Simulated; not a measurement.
# Glassy Na2MgSi3O8 (182 atoms) under strain, part 3 of 3

How stiff is glassy Na2MgSi3O8 (182 atoms)?

Kohn-Sham DFT, PBE, PAW (set soft_2), plane waves.

The cell: 13 Mg, 26 Na, 104 O and 39 Si. The quench rate of 20 K/ps far exceeds what a furnace or splat quench reaches. The network of bonds at the start is that of the classical potential that made the cell. The Brillouin zone is sampled at Γ only.

So far. Step 8 (Volume +6 %): The relaxation was stopped at its limit after 9 steps, 2.78 eV below its start, with a largest force component of 0.19 eV/Å. Step 8 (Volume +6 %): Volume +6 %: the energy stands 0.514 eV above that of the reference.

**9. Volume -10 %**

The relaxed cell is scaled to another volume.

Input and log are left out; they have the form of those shown for this kind of step.

Wall time 8.2 min (4 threads of Arm Neoverse V2, shared host); peak memory 3.9 GiB.

The relaxation was stopped at its limit after 6 steps, 8.36 eV below its start, with a largest force component of 0.30 eV/Å.

Volume -10 %: the energy stands 3.79 eV above that of the reference.

**10. Stretched by 1 % along x**

The relaxed cell is strained along x alone, which gives the stiffness along x and its coupling to y and z.

File input.yaml:

```yaml
crystal:
  lattice:
    - [13.49096, -0.16413, -0.20972]
    - [-0.16577, 13.5968, -0.10565]
    - [-0.21182, -0.10565, 13.35073]
  atoms:
    [... the 182 atom lines of step 4 ...]
kpoints:
  mp_grid: { grid: [1, 1, 1] }
hamiltonian:
  xc: pbe
scf:
  occupations: { method: fermi_dirac, width: 0.025 }
output:
  forces: true
  eigenvalues: true
  stress: true
relax:
  f_tol: 0.05
  max_steps: 70
```

Started as:

```sh
$ dft run input.yaml --threads 4 --pin off --max-ram 15872MiB --backend cpu --events-out ev --progress --plain --runs-dir out
```

Numbers of over 12 decimals in the logs are rounded to 6 here.

The log of the run:

```text
Warning: output.stress: scf.convergence.dr2_threshold = 1e-7 eV (the SCF's general default) is looser than the 1.08e-8 eV advised for a printed stress (1e-10 eV for each atom of the cell: 182, of which 108 are counted). What an SCF threshold leaves in a stress goes as its square root, and in the free energy as the threshold itself, and one threshold admits the most on a small cell: [...]
[...]
Pseudopotentials: kind: paw
Pseudopotential: Mg, paw, valence charge 10, recommended cutoff 420 eV (normal), Mg.paw
Pseudopotential: Na, paw, valence charge 9, recommended cutoff 420 eV (normal), Na.paw
Pseudopotential: O, paw, valence charge 6, recommended cutoff 420 eV (normal), O.paw
Pseudopotential: Si, paw, valence charge 4, recommended cutoff 420 eV (normal), Si.paw
[... 5 lines on functional and potentials left out ...]
Crystal: 182 atoms, lattice volume = 2447.851 Å³
Basis set: ecut = 420 eV, 47875 PW (Γ), exchange–correlation on 192×192×180 points (8 copies of the dense FFT grid, shifted against one another)
Bands: 754, of which v1, the nominal top of the filled ones, is band 572 counted from 1 (571 counted from 0)
Symmetry: 1 space group operations
Space group: P1 (ITA 1), of the structure as read, at distance tolerance 1.3e-4 Å
k-points: 1
[... 9 lines on functional and potentials left out ...]
Initial density: superposition of atomic densities (neutral atoms: chi_scale 0, normalization atom), corrected by the library's trained network
Initial wavefunctions: pseudopotential atomic-orbital guess
[...]
SCF iter   1: F=—  HF=-147665.476174 eV  |F-HF|=—  |Δ(HF+E_count)|=         —  Δρ=1.79e-3  dr2=1.52e-1  ethr=1.77e-3  ⟨swp⟩=6.0  Hψ=3144  notcnv=0  defer=51
preconditioner: auto → Resta (q_TF=auto, 2.403 Å⁻¹)  ε∞=2.8  [insulator: Δε(μ)=3.113 eV  Ē_g=17.639 eV  σ=0.025 eV  W_gap=1.00  n_scr=574 (ndim 8)  ℏωp=23.6 eV  f_vac=0.149  D(μ)=0.00/eV (n_scr^D=0)  ε∞_Penn≈2.8]
[...]
SCF iter   5: F=—  HF=-147665.445582 eV  |F-HF|=—  |Δ(HF+E_count)|=   6.51e-5  Δρ=1.25e-4  dr2=3.22e-4  ethr=8.46e-8  ⟨swp⟩=2.0  Hψ=1112  notcnv=0  defer=175
SCF iter   6: F=-147665.445549 eV  HF=-147665.445554 eV  |F-HF|=5.01e-6  |Δ(HF+E_count)|=   2.82e-5  Δρ=3.81e-5  dr2=3.56e-5  ethr=5.46e-9  ⟨swp⟩=12.0  Hψ=4108  notcnv=0
SCF 1 converged in 6 iterations: F = -147665.445549 eV  dr2 = 3.56e-5
[...]
relax step   1: F+E_penalty+E_count = -147665.44554878 eV  Δ(F+E_penalty+E_count) = +0.000e0 eV  max|allowed force component| = 5.573e-1 eV/Å  Δτ_max = 0.0000 Å  (6 SCF iters, dr2 threshold 6.25e-5 eV, accepted)
[...]
SCF 2 converged in 6 iterations: F = -147665.518027 eV  dr2 = 1.32e-6
relax step   2: F+E_penalty+E_count = -147665.51802672 eV  Δ(F+E_penalty+E_count) = -7.248e-2 eV  max|allowed force component| = 2.975e-1 eV/Å  Δτ_max = 0.0197 Å  (6 SCF iters, dr2 threshold 1.94e-5 eV, accepted)
[...]
Step cancelled. What follows is not a result of the run: it is the report of the last solve that finished, which converged after 6 SCF iterations.
Free energy (F): -147665.518027 eV
Harris-Foulkes:  -147665.518026 eV  (|F-HF|=7.30e-7)
Internal energy: -147665.518027 eV  (E = F + TS)
E sigma→0 (E₀):  -147665.518027 eV
Fermi energy:    5.512154 eV
--- Per-component energies (eV) ---
[...]
Σ components = -147665.518027   (vs F -147665.518027, Δ=0.00e0)
--- Forces (eV/Å), atoms counted from 1 ---
  atom   1  Mg     0.04301613     0.01023800    -0.00733008
  atom   2  Mg    -0.01694485     0.00621963     0.04432527
  atom   3  Mg    -0.01059971     0.05367563    -0.02138816
  atom   4  Mg     0.06284836    -0.01000372     0.00513042
[...]
atom 182  Si     0.16575581    -0.11565626     0.03662667
  max |Σ_I F_I| component: 1.51e-3 eV/Å
--- Band table (eV) ---
  k-point 0: bands = ["-70.1187", "-70.0230", "-69.8855", "-69.7663", [... 738 levels ...], "13.9685", "13.9883", "14.0015", "14.0234", "14.0389", "14.0649", "14.0957", "14.1422", "14.1651", "14.1850", "14.1860", "14.1914"]
End of that report.
Error: SIGTERM received: cancelled by the caller after 2 completed SCF iterations
```

Elapsed: 2.9 min, on 4 threads of Arm Neoverse V2, shared host; peak memory 4.4 GiB.

The run was cut off at its time limit.

The program's message: “Error: SIGTERM received: cancelled by the caller after 2 completed SCF iterations”

The session had allowed this step about 2.9 min.

**11. Pressure against volume**

Atoms are relaxed at each volume, in the scaled cell.

| volume change (%) | volume (Å³/atom) | energy change (meV/atom) | pressure (GPa) | largest move on relaxing (Å) | bonds | gap (eV) |
| --- | --- | --- | --- | --- | --- | --- |
| -3 | 12.917 | 1.75 | 1.41 | 0.21 | 342 | 3.00 |
| +0 | 13.317 | 0.00 | 0.00 | - | 338 | 2.94 |
| +3 | 13.716 | 1.24 | -1.06 | 0.34 | 332 | 2.95 |

**12. Outcome**

The bulk modulus, from the slope of pressure against ln V over the three points nearest the relaxed volume, is 41.2 GPa. The count of bonds runs from 332 to 342 over the series, so at some points contacts cross the cutoffs. The gap goes from 3.00 eV at the smallest volume to 2.95 eV at the largest, not monotonically (lowest 2.94, highest 3.00 eV), on the run's k-points.

Caveats: Strains are finite and relaxations stop at the force tolerance of the input, which can leave moduli too stiff; they are those of a static cell at zero temperature. Volumes are changed with the cell's shape held, so in an anisotropic solid the modulus lies over the one under free hydrostatic load. The program notes that the SCF threshold of the relaxations is loose for the stress.

The DFT runs together took 1.8 h of wall time.

[Logs are printed without paths, hosts, clocks, repeated set-up lines and the standing remarks that a program may print on its own settings, such as how far it seeks lower states.]

[Hosts, paths, dates, database ids (printed as entryN), source tags and the programs' standing remarks are cut or masked in the printed files.]
